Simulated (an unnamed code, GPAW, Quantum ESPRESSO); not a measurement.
**BaAg2As2: valence-band photoemission**

Aim: the valence spectrum of BaAg2As2 from He I to hard X-rays, and which orbitals make each feature.

Method: DFT, PBE, plane-wave PAW, default files, scalar-relativistic, in the first sound run; inputs show where later runs differ, in the unnamed code, Quantum ESPRESSO 7.5 and GPAW 26.7.0.

This is a report of a sequence of runs, with most program output left out.

### Step 1. Set-up

It takes space group I4/mmm (No. 139, tetragonal). Conventional cell: a = 4.603 Å, b = 4.603 Å, c = 10.867 Å, α = 90.00°, β = 90.00°, γ = 90.00°. Ba has 10 As at 3.49 to 4.18 Å and 8 Ag at 3.56 Å nearest. Nearest to Ag lie 4 As at 2.72 Å and 4 Ag at 3.25 Å and 4 Ba at 3.56 Å. As has 1 As at 2.52 Å and 4 Ag at 2.72 Å and 5 Ba at 3.49 to 4.18 Å nearest. Farther neighbours are not listed.

### Step 2. The base run

The base run gives the projected DOS, from which the spectra are built. The DOS is taken on a denser mesh than the density.

The input, input.yaml:

```yaml
crystal:
  lattice:
    - [-2.30125, 2.30125, 5.4336]
    - [2.30125, -2.30125, 5.4336]
    - [2.30125, 2.30125, -5.4336]
  atoms:
    - { symbol: Ba, position: [0.0, 0.0, 0.0] }
    - { symbol: Ag, position: [0.25, 0.75, 0.5] }
    - { symbol: Ag, position: [0.75, 0.25, 0.5] }
    - { symbol: As, position: [0.6158, 0.6158, 0.0] }
    - { symbol: As, position: [0.3842, 0.3842, 0.0] }
kpoints:
  mp_grid: { grid: [10, 10, 10] }
  band_path:
    path:
      - [[0.0, 0.0, 0.0], [0.0, 0.0, 0.5], [0.25, 0.25, 0.25], [0.0, 0.5, 0.0], [0.0, 0.0, 0.0], [0.5, 0.5, -0.5], [0.294843, 0.705157, -0.294843]]
      - [[-0.294843, 0.294843, 0.294843], [0.0, 0.0, 0.0]]
      - [[0.0, 0.0, 0.5], [-0.089686, 0.089686, 0.5]]
      - [[0.5, 0.5, -0.089686], [0.5, 0.5, -0.5]]
    npoints: 10
scf:
  occupations: { method: fermi_dirac, width: 0.05 }
  n_extra_bands: 14
hamiltonian:
  xc: pbe
  pseudopotentials: { kind: paw }
output:
  forces: true
  stress: true
  dos:
    projected: true
    de: 0.05
    e_range: [-30, 12]
    nscf_kmesh: { grid: [18, 18, 18] }
  fatbands: true
  write_density: true
  write_potential: true
  elf: true
  volumetric_format: npy
```

Run with:

```
$ dft run input.yaml --threads 4 --pin off --max-ram 8192MiB --backend cpu --events-out ev --progress --plain --runs-dir out
```

Elapsed: 14 s, on 4 threads of AMD EPYC 9B45 (Zen 5), shared host; peak memory 1.7 GiB.

This step gave:

```
free energy                                    : -30845.3748 eV
energy at zero smearing                        : -30845.3674 eV
smearing term TS                               : 0.01490 eV
Fermi energy                                   : 12.82 eV
symmetry operations                            : 16
pressure                                       : 2.635 GPa
zero of energy                                 : Fermi level
share of occupied states in no projected shell : 0.0163 of the occupied states in the window
DOS at the Fermi level                         : 1.768 states/eV/cell
```

The electronic bands at the labelled points (eV, zero at the Fermi level; # counts the bands kept):

| point | #14 | #15 | #16 | #17 | #18 | #19 | #20 | #21 |
| --- | --- | --- | --- | --- | --- | --- | --- | --- |
| Γ | -2.21 | -2.21 | -1.03 | -1.03 | -0.02 | 1.19 | 1.82 | 2.89 |
| halfway | -2.79 | -2.13 | -2.03 | -1.88 | 1.75 | 1.99 | 2.53 | 2.56 |
| X | -3.12 | -2.99 | -2.52 | -2.14 | 0.31 | 2.59 | 2.63 | 4.23 |
| halfway | -3.11 | -3.02 | -2.47 | -2.21 | 0.01 | 2.87 | 3.19 | 4.28 |
| P | -3.06 | -3.06 | -2.35 | -2.35 | -0.25 | 3.64 | 3.64 | 3.84 |
| halfway | -3.41 | -2.40 | -1.89 | -1.85 | 0.05 | 2.67 | 3.41 | 3.53 |
| N | -3.77 | -2.15 | -1.17 | -0.15 | -0.15 | 1.43 | 2.37 | 2.54 |
| halfway | -3.25 | -1.94 | -1.76 | -0.99 | 1.00 | 1.63 | 2.05 | 3.34 |
| Γ | -2.21 | -2.21 | -1.03 | -1.03 | -0.02 | 1.19 | 1.82 | 2.89 |
| halfway | -2.43 | -2.43 | -0.24 | -0.24 | -0.09 | 0.53 | 2.55 | 2.57 |
| M | -2.50 | -1.71 | -0.92 | -0.14 | 0.66 | 0.66 | 1.23 | 3.03 |
| halfway | -2.36 | -1.78 | -1.40 | 0.56 | 0.57 | 0.60 | 1.79 | 2.34 |
| S | -2.40 | -2.21 | -2.20 | 0.12 | 1.00 | 1.43 | 1.80 | 1.95 |
| jump to S0 | -2.40 | -2.21 | -2.20 | 0.12 | 1.00 | 1.43 | 1.80 | 1.95 |
| halfway | -3.06 | -2.29 | -1.68 | -1.31 | 1.38 | 1.88 | 2.33 | 2.81 |
| Γ | -2.21 | -2.21 | -1.03 | -1.03 | -0.02 | 1.19 | 1.82 | 2.89 |
| jump to X | -3.12 | -2.99 | -2.52 | -2.14 | 0.31 | 2.59 | 2.63 | 4.23 |
| halfway | -3.12 | -2.96 | -2.57 | -2.09 | 0.32 | 2.58 | 2.66 | 4.15 |
| R | -3.10 | -2.88 | -2.66 | -1.93 | 0.35 | 2.58 | 2.65 | 4.02 |
| jump to G | -3.10 | -2.88 | -2.66 | -1.93 | 0.35 | 2.58 | 2.65 | 4.02 |
| halfway | -2.90 | -2.04 | -1.72 | -0.51 | 0.82 | 1.57 | 1.68 | 2.81 |
| M | -2.50 | -1.71 | -0.92 | -0.14 | 0.66 | 0.66 | 1.23 | 3.03 |

Of the projections kept (Ba s, Ba p, Ag s, Ag d, As s, As p, not projected), the largest for each band there; the rest of the weight can lie on other orbitals:

| point | #14 | #15 | #16 | #17 | #18 | #19 | #20 | #21 |
| --- | --- | --- | --- | --- | --- | --- | --- | --- |
| Γ | As p 0.78 | As p 0.78 | As p 0.79 | As p 0.79 | not projected 1.00 | As s 0.34 | Ag s 0.90 | As p 0.53 |
| X | Ag d 0.51 | Ag d 0.51 | As p 0.80 | As p 0.77 | As p 0.70 | Ag s 0.52 | Ba s 0.52 | not projected 1.00 |
| P | Ag d 0.50 | Ag d 0.50 | As p 0.77 | As p 0.77 | As p 0.49 | Ag s 0.40 | Ag s 0.40 | not projected 0.98 |
| N | Ag d 0.52 | As p 0.70 | As p 0.68 | As p 0.80 | Ag s 0.33 | not projected 0.53 | not projected 0.39 | not projected 0.99 |
| Γ | As p 0.78 | As p 0.78 | As p 0.79 | As p 0.79 | not projected 1.00 | As s 0.34 | Ag s 0.90 | As p 0.53 |
| M | As p 0.78 | As p 0.62 | Ag s 0.36 | Ag s 0.55 | As p 0.81 | As p 0.81 | Ba s 0.60 | not projected 0.87 |

The DOS has structure finer than the step of the table below, so its rows give means over 1 eV, whole bins alone (the curve runs from -29.5 to 6.67 eV). Peaks (eV: height): total -28.0: 20, -13.4: 17.7, -5.2: 21.6, -4.7: 22.8; Ag 4d -5.7: 8.52, -5.2: 18.5, -4.7: 21.6; As 4p -5.7: 2.67, -5.2: 2.40, -3.0: 1.70, -2.2: 3.17; As 4s -13.7: 0.866, -11.8: 3.11, -10.2: 4.98; Ag 5s -10.4: 0.656, -5.8: 0.630, -3.0: 0.559, 2.3: 0.818.

* holds the states left over by the projection beside any projected weight of its own. Table of DOS by E, zero at the Fermi level; means over each step; 7 of 10 lines; values in states/eV/cell:

| E (eV) | total | Ag 4d | As 4p | As 4s | Ag 5s | Ag 5p* | Ba 6s |
| --- | --- | --- | --- | --- | --- | --- | --- |
| -29 | 0 | 0 | 0 | 0 | 0 | 0 | 0 |
| -28 | 2.00 | 0.00217 | 0.0298 | 6.1e-4 | 0.0211 | 3.5e-5 | 0.00976 |
| -27 | 0 | 0 | 0 | 0 | 0 | 0 | 0 |
| -26 | 0 | 0 | 0 | 0 | 0 | 0 | 0 |
| -25 | 0 | 0 | 0 | 0 | 0 | 0 | 0 |
| -24 | 0 | 0 | 0 | 0 | 0 | 0 | 0 |
| -23 | 0 | 0 | 0 | 0 | 0 | 0 | 0 |
| -22 | 0 | 0 | 0 | 0 | 0 | 0 | 0 |
| -21 | 0 | 0 | 0 | 0 | 0 | 0 | 0 |
| -20 | 0 | 0 | 0 | 0 | 0 | 0 | 0 |
| -19 | 0 | 0 | 0 | 0 | 0 | 0 | 0 |
| -18 | 0 | 0 | 0 | 0 | 0 | 0 | 0 |
| -17 | 0 | 0 | 0 | 0 | 0 | 0 | 0 |
| -16 | 0 | 0 | 0 | 0 | 0 | 0 | 0 |
| -15 | 0 | 0 | 0 | 0 | 0 | 0 | 0 |
| -14 | 2.24 | 0.0105 | 0.0740 | 0.286 | 0.0754 | 4.6e-4 | 0.0349 |
| -13 | 3.77 | 0.0153 | 0.0729 | 0.0323 | 0.0337 | 4.6e-4 | 0.00885 |
| -12 | 1.98 | 0.0546 | 0.0491 | 1.32 | 0.0678 | 0.00477 | 0.0780 |
| -11 | 0.182 | 0.00751 | 0.0140 | 0.118 | 0.0279 | 6.2e-4 | 2.1e-4 |
| -10 | 1.83 | 0.139 | 0.149 | 1.36 | 0.128 | 0.0113 | 0.00500 |
| -9 | 0 | 0 | 0 | 0 | 0 | 0 | 0 |
| -8 | 0 | 0 | 0 | 0 | 0 | 0 | 0 |
| -7 | 0.0168 | 0.00655 | 0.00776 | 1.4e-4 | 0.00219 | 7.0e-5 | 9.1e-6 |
| -6 | 4.82 | 3.23 | 1.20 | 0.00802 | 0.274 | 0.0194 | 0.0603 |
| -5 | 14.6 | 13.0 | 1.16 | 0.0761 | 0.201 | 0.0775 | 0.0661 |
| -4 | 2.53 | 1.54 | 0.634 | 0.0857 | 0.140 | 0.0423 | 0.0751 |
| -3 | 2.65 | 0.795 | 1.30 | 0.112 | 0.270 | 0.0786 | 0.0640 |
| -2 | 3.26 | 0.621 | 2.14 | 0.0787 | 0.122 | 0.245 | 0.0300 |
| -1 | 1.56 | 0.221 | 1.04 | 0.0506 | 0.0767 | 0.163 | 0.00928 |
| 0 | 1.67 | 0.109 | 0.870 | 0.114 | 0.162 | 0.379 | 0.0333 |
| 1 | 1.31 | 0.0482 | 0.449 | 0.110 | 0.243 | 0.413 | 0.0431 |
| 2 | 2.67 | 0.0497 | 0.438 | 0.0897 | 0.590 | 1.34 | 0.153 |
| 3 | 3.62 | 0.0504 | 0.538 | 0.0590 | 0.354 | 2.35 | 0.266 |
| 4 | 4.37 | 0.0343 | 0.520 | 0.0330 | 0.279 | 3.26 | 0.237 |
| 5 | 3.57 | 0.0203 | 0.339 | 0.0147 | 0.267 | 2.73 | 0.202 |
| 6 | 4.08 | 0.0137 | 0.298 | 0.0126 | 0.232 | 3.31 | 0.206 |

Sums over each group's atoms; a table of it gives point samples, which can step over narrow peaks. The DOS of the group by E, zero at the Fermi level; 7 of 8 lines; values in states/eV:

| E (eV) | Ag2: Ag 4d | As4: As 4p | As4: As 4s | Ag2: Ag 5s | Ba1: Ba 6s | Ba1: Ba 6p | Ba1: Ba 5p |
| --- | --- | --- | --- | --- | --- | --- | --- |
| -15.0 | 0 | 0 | 0 | 0 | 0 | 0 | 0 |
| -12.5 | 4.6e-4 | 0.00292 | 0.0768 | 0.0155 | 0.0222 | 0 | 0.0147 |
| -10.0 | 0.0129 | 0.00726 | 0.0801 | 4.8e-4 | 1.6e-5 | 0.00120 | 0 |
| -7.5 | 0 | 0 | 0 | 0 | 0 | 0 | 0 |
| -5.0 | 12.3 | 1.02 | 0.0596 | 0.174 | 0.0666 | 0.0403 | 0 |
| -2.5 | 0.812 | 2.32 | 0.0868 | 0.172 | 0.0400 | 0.0601 | 0 |
| 0.0 | 0.0988 | 0.852 | 0.121 | 0.168 | 0.0552 | 0.00172 | 0 |
| 2.5 | 0.0488 | 0.471 | 0.0528 | 0.560 | 0.161 | 0.00392 | 0 |
| 5.0 | 0.0199 | 0.329 | 0.0113 | 0.254 | 0.181 | 0.00144 | 0 |

Simulated valence spectra by photon energy, shown to 13 eV, since a deeper line would dwarf them at some energies; the 100 % can be that line's tail at the edge; this run's widths, added to any smearing of the DOS itself: Gaussian 0.15 eV, Lorentzian 0.1 eV. Table of intensity by binding energy, zero at the Fermi level; values in % of the maximum within 13 eV:

| binding energy (eV) | 21.2 eV | 100 eV | 1486.7 eV | 9251.7 eV |
| --- | --- | --- | --- | --- |
| -1.0 | 0.122 | 0.111 | 0.0939 | 0.174 |
| -0.5 | 0.197 | 0.173 | 0.141 | 0.286 |
| 0.0 | 1.70 | 1.44 | 1.00 | 3.03 |
| 0.5 | 3.68 | 2.79 | 2.06 | 4.92 |
| 1.0 | 5.56 | 4.29 | 3.19 | 7.54 |
| 1.5 | 7.19 | 5.59 | 4.21 | 9.65 |
| 2.0 | 12.1 | 9.23 | 7.14 | 14.9 |
| 2.5 | 13.6 | 10.9 | 8.61 | 17.2 |
| 3.0 | 12.7 | 11.7 | 9.76 | 19.2 |
| 3.5 | 6.81 | 6.60 | 5.50 | 10.7 |
| 4.0 | 12.1 | 11.6 | 10.7 | 15.2 |
| 4.5 | 42.4 | 42.4 | 42.0 | 44.0 |
| 5.0 | 75.0 | 74.0 | 73.5 | 75.2 |
| 5.5 | 50.7 | 48.5 | 47.3 | 51.8 |
| 6.0 | 18.7 | 17.5 | 16.4 | 21.3 |
| 6.5 | 2.65 | 2.47 | 2.28 | 3.15 |
| 7.0 | 0.673 | 0.675 | 0.636 | 0.860 |
| 7.5 | 0.383 | 0.408 | 0.377 | 0.585 |
| 8.0 | 0.256 | 0.300 | 0.266 | 0.505 |
| 8.5 | 0.188 | 0.259 | 0.214 | 0.529 |
| 9.0 | 0.151 | 0.273 | 0.202 | 0.688 |
| 9.5 | 0.147 | 0.427 | 0.264 | 1.29 |
| 10.0 | 0.558 | 3.18 | 1.60 | 10.7 |
| 10.5 | 1.87 | 13.2 | 6.30 | 45.9 |
| 11.0 | 0.120 | 0.789 | 0.431 | 2.83 |
| 11.5 | - | 3.88 | 1.90 | 14.5 |
| 12.0 | - | 14.1 | 7.15 | 55.1 |
| 12.5 | - | 1.75 | 1.02 | 7.53 |

Maxima picked by a test of local sharpness, so broad peaks and shoulders can be missing; peaks within 0.45 eV of a curve's cut are left out. Valence peaks, by row:

| photon energy (eV) | binding energy (eV) | height (% of the maximum within 13 eV) | main shell | its share (%) |
| --- | --- | --- | --- | --- |
| 21.2 | 5.65 | 49.93 | Ag 4d | 83.97 |
| 21.2 | 5.2 | 82.5 | Ag 4d | 91.71 |
| 21.2 | 4.75 | 100 | Ag 4d | 97.22 |
| 21.2 | 3 | 13.05 | Ag 4d | 53.64 |
| 21.2 | 2.25 | 16.63 | As 4p | 66.56 |
| 100 | 28.05 | 47.38 | Ba 5s | 99.03 |
| 100 | 13.4 | 58.28 | Ba 5p | 96.34 |
| 100 | 11.85 | 18.71 | As 4s | 74.61 |
| 100 | 10.3 | 25.47 | As 4s | 85.44 |
| 100 | 5.65 | 47.39 | Ag 4d | 88.62 |
| 100 | 5.2 | 80.7 | Ag 4d | 93.91 |
| 100 | 4.75 | 100 | Ag 4d | 97.36 |
| 100 | 3 | 12.04 | Ag 4d | 58.19 |
| 100 | 2.25 | 12.82 | As 4p | 50.13 |
| 1487 | 28.05 | 28.02 | Ba 5s | 98.98 |
| 1487 | 13.4 | 44.54 | Ba 5p | 97.23 |
| 1487 | 11.85 | 9.614 | As 4s | 61.48 |
| 1487 | 10.3 | 12.35 | As 4s | 74.63 |
| 1487 | 5.65 | 45.82 | Ag 4d | 92.72 |
| 1487 | 5.2 | 79.64 | Ag 4d | 96.26 |
| 1487 | 4.75 | 100 | Ag 4d | 98.5 |
| 1487 | 3 | 10.04 | Ag 4d | 70.65 |
| 1487 | 2.25 | 10.1 | Ag 4d | 54.85 |
| 9252 | 28.05 | 340.8 | Ba 5s | 99.61 |
| 9252 | 13.4 | 312.4 | Ba 5p | 98 |
| 9252 | 11.85 | 73.72 | As 4s | 69.7 |
| 9252 | 10.3 | 86.92 | As 4s | 92.17 |
| 9252 | 5.65 | 51.87 | Ag 4d | 77.07 |
| 9252 | 5.2 | 83.2 | Ag 4d | 86.72 |
| 9252 | 4.75 | 100 | Ag 4d | 92.7 |
| 9252 | 3 | 19.68 | Ag 4d | 33.91 |
| 9252 | 2.25 | 20.11 | As 4p | 54.48 |

The intensity has structure finer than the step of the table below, so its rows give means over 2 eV, whole bins alone (the curve runs from -29.5 to 1.38 eV). Peaks (eV: height): Ag L-beta2 -5.0: 100.0; As K-beta valence -2.3: 100.0; As K-beta valence, E along x -2.2: 125; As K-beta valence, E along y -2.2: 125; As K-beta valence, E along z -5.5: 70.8.

Shapes are the site's partial DOS without matrix elements, which overweights lines from ligand s bands. The intensity by emission energy less the core level's binding energy, zero at the Fermi level; means over each step; values in % of the unpolarised maximum:

| emission energy less the core level's binding energy (eV) | Ag L-beta2 | As K-beta valence | As K-beta valence, E along x | As K-beta valence, E along y | As K-beta valence, E along z | As L3-N1 |
| --- | --- | --- | --- | --- | --- | --- |
| -28 | 0.344 | 1.03 | 1.20 | 1.20 | 0.691 | 0.204 |
| -26 | 0.404 | 0.694 | 0.765 | 0.765 | 0.550 | 0.238 |
| -24 | 0.490 | 0.670 | 0.709 | 0.709 | 0.589 | 0.317 |
| -22 | 0.613 | 0.800 | 0.830 | 0.830 | 0.738 | 0.449 |
| -20 | 0.790 | 1.03 | 1.05 | 1.05 | 0.992 | 0.693 |
| -18 | 1.06 | 1.44 | 1.43 | 1.43 | 1.47 | 1.23 |
| -16 | 1.52 | 2.42 | 2.28 | 2.28 | 2.69 | 3.10 |
| -14 | 2.42 | 5.60 | 5.06 | 5.06 | 6.67 | 18.4 |
| -12 | 4.18 | 7.26 | 5.28 | 5.28 | 11.2 | 60.0 |
| -10 | 7.68 | 10.2 | 6.88 | 6.88 | 16.8 | 59.0 |
| -8 | 18.9 | 17.5 | 16.0 | 16.0 | 20.5 | 6.78 |
| -6 | 69.8 | 56.9 | 55.3 | 55.3 | 60.2 | 4.46 |
| -4 | 70.3 | 75.8 | 83.8 | 83.8 | 59.8 | 8.79 |
| -2 | 24.4 | 91.7 | 115 | 115 | 45.1 | 7.51 |
| 0 | 9.25 | 42.5 | 53.7 | 53.7 | 19.4 | 2.80 |

Sums over each group's atoms; left-over states aren't shared out by site. Site centres, by row:

| group | element | shell | occupied states | centre of occupied part (eV) | centre up to the window's top (eV) |
| --- | --- | --- | --- | --- | --- |
| Ba1 | Ba | 5s | 1.937 | -28.04 | -28.04 |
| Ba1 | Ba | 6s | 0.4524 | -6.874 | 0.8893 |
| Ba1 | Ba | 5p | 5.663 | -13.38 | -13.38 |
| Ba1 | Ba | 6p | 0.3137 | -7.41 | -6.796 |
| Ag2 | Ag | 5s | 1.471 | -6.014 | -0.6392 |
| Ag2 | Ag | 4d | 19.69 | -4.883 | -4.784 |
| As4 | As | 4s | 3.551 | -10.33 | -9.057 |
| As4 | As | 4p | 8.163 | -3.675 | -1.86 |

Electrostatic potential energy in the ac plane of the conventional cell at fractional y = 0.000, with atoms of Ba and Ag and As within 0.2 Å of it. With pseudopotentials it is smooth inside the atoms' cores, unlike the true potential.

Values in eV, 24 rows by 14 columns, each cell a mean:
```
-29 -28 -19  -2   9  13  14  15  14  11   5 -11 -25 -29
-20 -16  -5   6  11  14  15  15  14  13   9   1 -11 -19
  2   5   9  11  13  14  14  14  14  14  12  10   7   3
 12  12  13  13  12   9   5   4   7  11  13  13  13  12
 14  14  14  13   6  -7 -17 -19 -13   0  11  14  14  14
 14  14  14  11  -2 -19 -28 -29 -25 -11   7  13  14  14
  7  10  12  11   0 -17 -26 -27 -23  -9   8  12  11   8
 -1  -3   3  10   9   0  -9 -11  -5   5  11   8  -1  -2
 15   9  -4   7  13  12  11  10  12  13  11   0   0  14
 15   9  -4   7  14  15  15  15  15  15  12   0   0  14
  0  -3   2  11  14  15  15  15  15  15  13   8  -2  -2
  5   8  11  14  15  15  15  15  15  15  14  13  10   6
 -1   3   9  13  15  15  15  15  15  15  14  12   6   1
  7   0  -2  10  14  15  15  15  15  15  13   4  -4   5
 15  12  -4   6  13  14  14  14  14  14  11  -1   3  15
 11   3  -3   9  12  10   5   4   7  11  11   3  -3   8
 -2   0   7  11   6  -7 -17 -19 -13   0  10  10   4  -1
 12  12  13  11  -2 -19 -28 -29 -25 -12   6  13  13  12
 15  15  14  12   1 -17 -26 -27 -23  -9   8  13  15  15
 14  14  14  13  10   0  -9 -11  -5   5  12  14  14  14
 10  11  12  13  13  12  11  10  11  13  13  13  11  10
 -6  -2   5  10  13  14  15  15  14  13  12   8   1  -5
-26 -22 -11   3  10  13  15  15  14  12   8  -4 -18 -25
-29 -29 -21  -4   9  13  14  14  14  11   4 -13 -26 -29
```
Columns run along a (4.6 Å; values clipped at the 3rd and 97th percentile), rows up along c (10.9 Å), edges of the conventional cell, whose origin can differ from the input's. Atoms in or near the plane, at fractional coordinates: Ba at (0.00, 0.00), Ag at (0.50, 0.25), Ag at (0.50, 0.75), As at (0.00, 0.62), As at (0.00, 0.38).

Valence density in the ac plane of the conventional cell at fractional y = 0.000, with atoms of Ba and Ag and As within 0.2 Å of it. It is the smooth field of the valence electrons, not physical close to the nuclei.

Values in e/Å³, 24 rows by 14 columns, each cell a mean:
```
 1  1  1  1  0  0  0  0  0  0  0  1  1  1
 1  1  1  0  0  0  0  0  0  0  0  0  1  1
 0  0  0  0  0  0  0  0  0  0  0  0  0  0
 0  0  0  0  0  0  1  1  0  0  0  0  0  0
 0  0  0  0  0  2  5  6  4  1  0  0  0  0
 0  0  0  0  1  6 15 18 10  3  0  0  0  0
 0  0  0  0  1  4 11 14  8  2  0  0  0  0
 2  1  1  0  0  1  2  3  2  1  0  0  1  2
20  7  1  0  0  0  0  0  0  0  0  1  3 14
21  8  1  0  0  0  0  0  0  0  0  1  3 15
 3  1  1  0  0  0  0  0  0  0  0  0  1  2
 1  0  0  0  0  0  0  0  0  0  0  0  0  0
 1  1  0  0  0  0  0  0  0  0  0  0  0  1
 8  3  1  0  0  0  0  0  0  0  0  0  1  6
27 10  1  0  0  0  0  0  0  0  0  1  4 19
11  4  1  0  0  0  1  1  0  0  0  1  2  8
 1  1  0  0  1  2  5  6  4  1  0  0  0  1
 0  0  0  0  1  6 15 18 10  3  0  0  0  0
 0  0  0  0  1  4 11 14  8  2  0  0  0  0
 0  0  0  0  0  1  2  3  2  1  0  0  0  0
 0  0  0  0  0  0  0  0  0  0  0  0  0  0
 1  1  0  0  0  0  0  0  0  0  0  0  0  1
 1  1  1  0  0  0  0  0  0  0  0  1  1  1
 0  1  1  1  0  0  0  0  0  0  0  1  1  1
```
Columns run along a (4.6 Å), rows up along c (10.9 Å), edges of the conventional cell, whose origin can differ from the input's. Atoms in or near the plane, at fractional coordinates: Ba at (0.00, 0.00), Ag at (0.50, 0.25), Ag at (0.50, 0.75), As at (0.00, 0.62), As at (0.00, 0.38).

ELF in the ac plane of the conventional cell at fractional y = 0.000, with atoms of Ba and Ag and As within 0.2 Å of it. It is the smooth field of the valence electrons, not physical close to the nuclei.

Ten even steps from '_' (0.03) to '@' (0.86), each cell a mean:
```
..**@@%%::__________++@@%%--
@@@@%%==..____..____::##@@@@
**++--..__..........__..==**
______..::::::::::::..______
____..::::==++**++--::..____
........--**%%@@##==::......
====--::::++##%%**==::--====
++****==::--====--::--++**++
::==####==::::::::--**##**--
::==####**--....::==####**::
++******==::____..--++****++
****++==::________..--++****
******++--..______::==++****
--++####++::......==**##**==
::--####++::....::==####++::
--++##**--::::::::::==##**==
++**++--::==++**++::::==**++
------..--**%%@@##==::::----
......::--++##%%**==::......
______..::--======--::..____
::..____..::::::::....__....
%%%%++..__........____--##%%
##@@@@**..__________--%%@@##
__==@@@@--________..**@@##..
```
Columns run along a (4.6 Å), rows up along c (10.9 Å), edges of the conventional cell, whose origin can differ from the input's. Atoms in or near the plane, at fractional coordinates: Ba at (0.00, 0.00), Ag at (0.50, 0.25), Ag at (0.50, 0.75), As at (0.00, 0.62), As at (0.00, 0.38).

Recipe: projected DOS times atomic cross section and asymmetry factor (unpolarised light, 54.7° from the beam), occupied states only, Fermi edge at 20 K, a Lorentzian width of 0.1 eV growing by 0 eV per eV of binding energy, and a resolution of 0.15 eV. Curves are cut 10 eV under the photon energy, above any shell that the free atom's threshold puts out of reach, or at the lower edge of the window: 11.2 eV at 21.2 eV, 29.6 eV at 100 eV, 29.6 eV at 1486.7 eV and 29.6 eV at 9251.7 eV. A star in tables and legends marks shells that hold the states left over by the projection (1.6 % of the filled ones), a stand-in for orbitals that the files don't project on. Matrix elements of the solid and inelastic losses aren't modelled, nor non-dipole terms, which matter above 3 keV.

How the area divides among the shells (%):

| shell | 21.2 eV | 100 eV | 1486.7 eV | 9251.7 eV |
| --- | --- | --- | --- | --- |
| Ba 5s | 0.0 | 6.6 | 4.6 | 19.6 |
| Ba 5p | 0.0 | 14.2 | 12.9 | 31.7 |
| Ag 5s | 0.0 | 1.2 | 0.7 | 2.6 |
| Ag 4d | 78.3 | 57.6 | 69.0 | 22.5 |
| As 4s | 0.0 | 10.8 | 5.4 | 16.3 |
| As 4p | 21.5 | 9.4 | 7.1 | 6.6 |

Cross sections used, in Mb an electron:

| shell | 21.2 eV | 100 eV | 1486.7 eV | 9251.7 eV |
| --- | --- | --- | --- | --- |
| Ba 5s | - | 0.064 | 0.0014 | 4.4e-5 |
| Ba 5p | - | 0.047 | 0.0014 | 2.4e-5 |
| Ag 5s | 0.011 | 0.015 | 2.7e-4 | 7.7e-6 |
| Ag 4d | 1.9 | 0.054 | 0.0021 | 4.9e-6 |
| As 4s | 0.0061 | 0.057 | 9.1e-4 | 2.0e-5 |
| As 4p | 1.3 | 0.021 | 5.2e-4 | 3.5e-6 |

At the Fermi level the DOS is 1.77 states/eV a cell.

[end of part 1 of 3]

[Logs are printed without paths, hosts, clocks, repeated set-up lines and the standing remarks that a program may print on its own settings, such as how far it seeks lower states.]

[Hosts, paths, dates, database ids (printed as entryN), source tags and the programs' standing remarks are cut or masked in the printed files.]

[Maps of the electrostatic potential energy from the unnamed code leave out the sawtooth potential of an applied field or a dipole correction, so their vacuum need not be flat; work functions include it.]

[Peak lists hold at most the 14 tallest peaks of each spectrum; further lines can be left out.]
